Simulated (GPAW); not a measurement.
# STM contrast on MoGe2N4 monolayer, part 2 of 2

Aim: Tersoff-Hamann images of MoGe2N4 monolayer at several biases.

GPAW 26.7.0; GPAW, PAW setups; layer in a repeated cell with vacuum, relaxation of atoms and in-plane cell (the session's first sound run).

So far. Step 2 (Relaxing the atoms): The relaxation lowered the energy of the cell by 0.302 eV (energies extrapolated to zero smearing; the optimiser's log prints free energies). The largest force left on a free atom is 0.019 eV/Å.

**3. The slab's potential (continued)**

Level of this step: GPAW, PAW setups; slab in vacuum (GPAW).

Local density of states summed over the bias window over a1 and a2. Sample bias 1 V, constant height 3.0 Å over the top atom.

Values in units of 1e-8 arbitrary, 16 rows by 16 columns:
```
0.4 0.7 0.8 1.2 2.1 2.1 2.0 2.6 2.6 2.0 2.1 2.1 1.2 0.8 0.7 0.4
0.6 0.8 1.2 1.6 2.1 2.1 2.3 2.7 2.3 2.1 2.1 1.6 1.2 0.8 0.6 0.5
0.7 1.2 1.6 2.0 2.5 2.5 2.4 2.4 2.5 2.5 2.0 1.6 1.2 0.7 0.7 0.7
1.5 2.1 2.1 2.5 2.9 2.8 2.7 2.8 2.9 2.5 2.1 2.1 1.5 1.1 1.1 1.1
2.2 2.1 2.1 2.5 2.8 2.8 2.8 2.8 2.5 2.1 2.1 2.2 1.7 1.3 1.3 1.7
1.8 2.0 2.3 2.4 2.7 2.8 2.7 2.4 2.3 2.0 1.8 1.7 1.5 1.3 1.5 1.7
1.9 2.6 2.7 2.4 2.8 2.8 2.4 2.7 2.6 1.9 1.5 1.4 1.2 1.2 1.4 1.5
2.3 2.6 2.3 2.5 2.9 2.5 2.3 2.6 2.3 1.8 1.5 1.2 1.0 1.2 1.5 1.8
1.9 2.0 2.1 2.5 2.5 2.1 2.0 1.9 1.8 1.8 1.4 1.1 1.1 1.4 1.8 1.8
1.8 2.1 2.1 2.0 2.1 2.1 1.8 1.5 1.5 1.4 1.3 1.3 1.3 1.4 1.5 1.5
2.2 2.1 1.6 1.6 2.1 2.2 1.7 1.4 1.2 1.1 1.3 1.3 1.1 1.2 1.4 1.7
1.5 1.2 1.2 1.2 1.5 1.7 1.5 1.2 1.0 1.1 1.3 1.1 1.0 1.2 1.5 1.7
0.7 0.8 0.8 0.7 1.1 1.3 1.3 1.2 1.2 1.4 1.4 1.2 1.2 1.3 1.3 1.1
0.6 0.7 0.6 0.7 1.1 1.3 1.5 1.4 1.5 1.8 1.5 1.4 1.5 1.3 1.1 0.7
0.4 0.4 0.5 0.7 1.1 1.7 1.7 1.5 1.8 1.8 1.5 1.7 1.7 1.1 0.7 0.5
0.3 0.4 0.6 0.7 1.5 2.2 1.8 1.9 2.3 1.9 1.8 2.2 1.5 0.7 0.6 0.4
```
Columns: a1 from 0 to 0.938; rows upwards: a2 from 0 to 0.938.

Force by atom:

```
atom  x (eV/Å)  y (eV/Å)  z (eV/Å)    size
  N1    0.0000    0.0000   -0.0823  0.0823
 Ge2    0.0000    0.0000    0.0386  0.0386
  N3    0.0000    0.0000   -0.0140  0.0140
 Mo4    0.0000    0.0000    0.0000  0.0000
  N5    0.0000    0.0000    0.0140  0.0140
 Ge6    0.0000    0.0000   -0.0386  0.0386
  N7    0.0000    0.0000    0.0823  0.0823
```

The layer is gapped, so the Fermi level lies somewhere inside the gap, set by smearing and numerics, and these work functions are no property of the material; the band edges below the vacuum level are. The potential is flat to 5.0e-4 eV/Å where it is read, so the vacuum is wide enough.

**4. A changed run**

One more run, with changed settings.

Input file run.py:

```python
import json
import numpy as np
from ase import Atoms
from gpaw import GPAW, PW

slab = Atoms(
    ['N', 'Ge', 'N', 'Mo', 'N', 'Ge', 'N'],
    positions=[
        [-0.00000, -0.00000, 7.00000],
        [0.00000, 1.72179, 7.67306],
        [0.00000, 1.72179, 9.56434],
        [-0.00000, 0.00000, 10.78700],
        [0.00000, 1.72179, 12.00965],
        [0.00000, 1.72179, 13.90093],
        [-0.00000, 0.00000, 14.57400]],
    cell=[[2.98222, 0.0, 0.0], [-1.49111, 2.58268, 0.0], [0.0, 0.0, 21.574]],
    pbc=[True, True, False])

slab.calc = GPAW(mode=PW(500), xc='PBE', kpts={'size': (12, 12, 1), 'gamma': True},
                 occupations={'name': 'fermi-dirac', 'width': 0.05}, nbands='100%',
                 convergence={'density': 1e-05}, maxiter=75,
                 poissonsolver={'dipolelayer': 'xy'},
                 symmetry={'tolerance': 1e-3}, txt='slab.txt')
result = {}
energy = slab.get_potential_energy()
fermi = slab.calc.get_fermi_level()
v = slab.calc.get_electrostatic_potential().mean((0, 1)) - fermi
n = slab.calc.get_pseudo_density().mean((0, 1))
L = slab.cell[2, 2]
z = np.arange(len(v)) * L / len(v)
low, high = slab.positions[:, 2].min(), slab.positions[:, 2].max()
below, above = np.interp([low - 4.8, high + 4.8], z, v)
slopes = [np.interp(x, z, np.gradient(v, z)) for x in (low - 4.8, high + 4.8)]
eps = np.array([[slab.calc.get_eigenvalues(k, s) for k in range(len(slab.calc.get_ibz_k_points()))]
                for s in range(slab.calc.get_number_of_spins())]) - fermi
top, bottom = eps[eps < 0].max(), eps[eps > 0].min()
dipole = slab.get_dipole_moment()[2]
print(f'energy {energy:.4f} eV, Fermi level {fermi:.4f} eV, dipole {dipole:.5f} e A')
print(f'potential 4.8 A off the faces, from the Fermi level: lower {below:.4f} eV, upper {above:.4f} eV')
print(f'slope of the potential there: lower {slopes[0]:.5f}, upper {slopes[1]:.5f} eV/A')
print(f'nearest levels on the mesh: {top:.4f} and {bottom:.4f} eV')
print('magnetic moment', round(slab.get_magnetic_moment(), 3))
result.update(energy=energy, fermi=fermi, dipole=dipole, below=below, above=above, slopes=slopes, edges=[top, bottom],
              z=z.tolist(), v=v.tolist(), n=n.tolist(), positions=slab.positions.tolist(),
              forces=slab.get_forces(apply_constraint=False).tolist(), moments=slab.get_magnetic_moments().tolist())
json.dump(result, open('result.json', 'w'))
```

On the command line:

```
OMP_NUM_THREADS=1 OPENBLAS_NUM_THREADS=1 python run.py
```

What it wrote:

```text
ValueError: zero-size array to reduction operation minimum which has no identity
```

Wall time 31 s (1 thread of Intel Xeon 6975P-C (Granite Rapids), shared host); peak memory 0.22 GiB.

The run ended with an error.

The program's message: “ValueError: zero-size array to reduction operation minimum which has no identity”

The change that led to it: nbands = "100 % of the filled bands".

**5. Results**

| Item | Value |
| --- | --- |
| work function, both faces (Fermi level placed in the gap by the smearing) | 5.11 eV |
| ionisation energy from the upper face (highest filled level on the mesh) | 5.81 eV |
| electron affinity from the upper face (lowest empty Kohn-Sham level on the mesh) | 4.47 eV |
| dipole along the normal | 0.0012 e Å, near the numerical noise |
| corrugation at -1 V | 0.212 Å as printed, 0.12 Å or less without short-wave noise |
| corrugation at 1 V | 0.686 Å |

**Reading.** At -1 V GPAW's map carries short-wave noise, which can't be real at this height: without waves under 1.5 Å it spans 0.12 Å against 0.21 Å printed. The reading below uses the filtered value, which may still be too high. The corrugation at constant current is largest at 1 V, where the tip height varies by 0.69 Å over the cell. Negative sample bias images filled states, positive bias empty ones. The levels nearest the Fermi level on the mesh lie 1.34 eV apart, so the slab is gapped there: the smearing puts the Fermi level inside the gap, and from either face the ionisation energy is the work function plus 0.70 eV. Both are Kohn-Sham levels on the mesh, and semilocal gaps are too small, so the affinity tends to come out too large and the ionisation energy too small. The images are of Tersoff-Hamann type: an s-wave tip, no tip-sample forces, heights closer than in a microscope. Biases count from a Fermi level whose place in the gap is arbitrary, so only their reach past the band edges has a meaning. The small printed dipole stands for a step of -29 meV from the lower to the upper face, and the probes find 2.7 meV; values this small are near the numerical noise of both. The layer's cell and atoms come from the relaxation; spin-orbit coupling and temperature are left out.

[Logs are printed without paths, hosts, clocks, repeated set-up lines and the standing remarks that a program may print on its own settings, such as how far it seeks lower states.]

[Hosts, paths, dates, database ids (printed as entryN), source tags and the programs' standing remarks are cut or masked in the printed files.]
